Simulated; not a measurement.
```xyz
10
Lattice="6.420 0.000 0.000 1.605 2.780 0.000 0.000 0.000 27.326" Properties=species:S:1:pos:R:3 subject="Simulated STM of Fe monolayer on Mg(0001), started antiferromagnetic" method="plane-wave DFT, PBE, built-in PAW; Tersoff-Hamann images (and 1 further level or step)" program="unnamed code" settings_of_one_run="cutoff 420 eV, 12×24×1 k-mesh, Fermi-Dirac occupations, smearing width 0.05 eV, collinear spin, surface Fe monolayer on Mg(0001), started antiferromagnetic, biases (-0.2, -0.7, -1.5, 0.2, 0.7, 1.5) V, heights (3, 5) Å, starting moments 0 0 0 0 0 0 0 0 3 -3 μB" cost="4 runs, 8.3 min in all on 4 threads of Intel Xeon Platinum 8488C (Sapphire Rapids), shared host (the runs of this entry)" notes="In doubt: warnings of the run leave room for a lower electronic state, so energies may not be the lowest and differences between runs may mislead. The run is spin-polarised, with a total moment of 0.00 μB a cell (absolute 6.84). The program’s warnings: other magnetic order and xc potential rough in thin density. The in-plane cell was held at the value typed in, not relaxed. The program flags that a lower electronic or magnetic state may exist in some of these runs, so differences between them are in doubt." work_function="4.05 eV" filled_states_sample_bias_minus_0p2_v_setpoint_the_mean_density_at_3_a="corrugation 0.100 Å, highest over Fe" filled_states_sample_bias_minus_0p2_v_setpoint_the_mean_density_at_5_a="corrugation 0.010 Å, highest 1.1 Å off the nearest upper atom (Fe)" filled_states_sample_bias_minus_0p7_v_setpoint_the_mean_density_at_3_a="corrugation 0.085 Å, highest over Fe" filled_states_sample_bias_minus_0p7_v_setpoint_the_mean_density_at_5_a="corrugation 0.0072 Å, too flat to name a site" filled_states_sample_bias_minus_1p5_v_setpoint_the_mean_density_at_3_a="corrugation 0.075 Å, highest over Fe" filled_states_sample_bias_minus_1p5_v_setpoint_the_mean_density_at_5_a="corrugation 0.0067 Å, too flat to name a site" empty_states_sample_bias_plus_0p2_v_setpoint_the_mean_density_at_3_a="corrugation 0.072 Å, highest over Mg" empty_states_sample_bias_plus_0p2_v_setpoint_the_mean_density_at_5_a="corrugation 0.013 Å, highest over Mg" empty_states_sample_bias_plus_0p7_v_setpoint_the_mean_density_at_3_a="corrugation 0.035 Å, highest over Mg" empty_states_sample_bias_plus_0p7_v_setpoint_the_mean_density_at_5_a="corrugation 0.0076 Å, too flat to name a site" empty_states_sample_bias_plus_1p5_v_setpoint_the_mean_density_at_3_a="corrugation 0.073 Å, highest over Fe" empty_states_sample_bias_plus_1p5_v_setpoint_the_mean_density_at_5_a="corrugation 0.0035 Å, too flat to name a site"
Mg    0.000    0.000    8.500
Mg    3.210    0.000    8.500
Mg    3.210    1.853   11.107
Mg    6.420    1.853   11.107
Mg    0.002   -0.001   13.754
Mg    3.212   -0.001   13.754
Mg    3.207    1.855   16.396
Mg    6.417    1.855   16.396
Fe   -0.007    0.004   18.453
Fe    3.203    0.004   18.453
```

[Logs are printed without paths, hosts, clocks, repeated set-up lines and the standing remarks that a program may print on its own settings, such as how far it seeks lower states.]

[Hosts, paths, dates, database ids (printed as entryN), source tags and the programs' standing remarks are cut or masked in the printed files.]
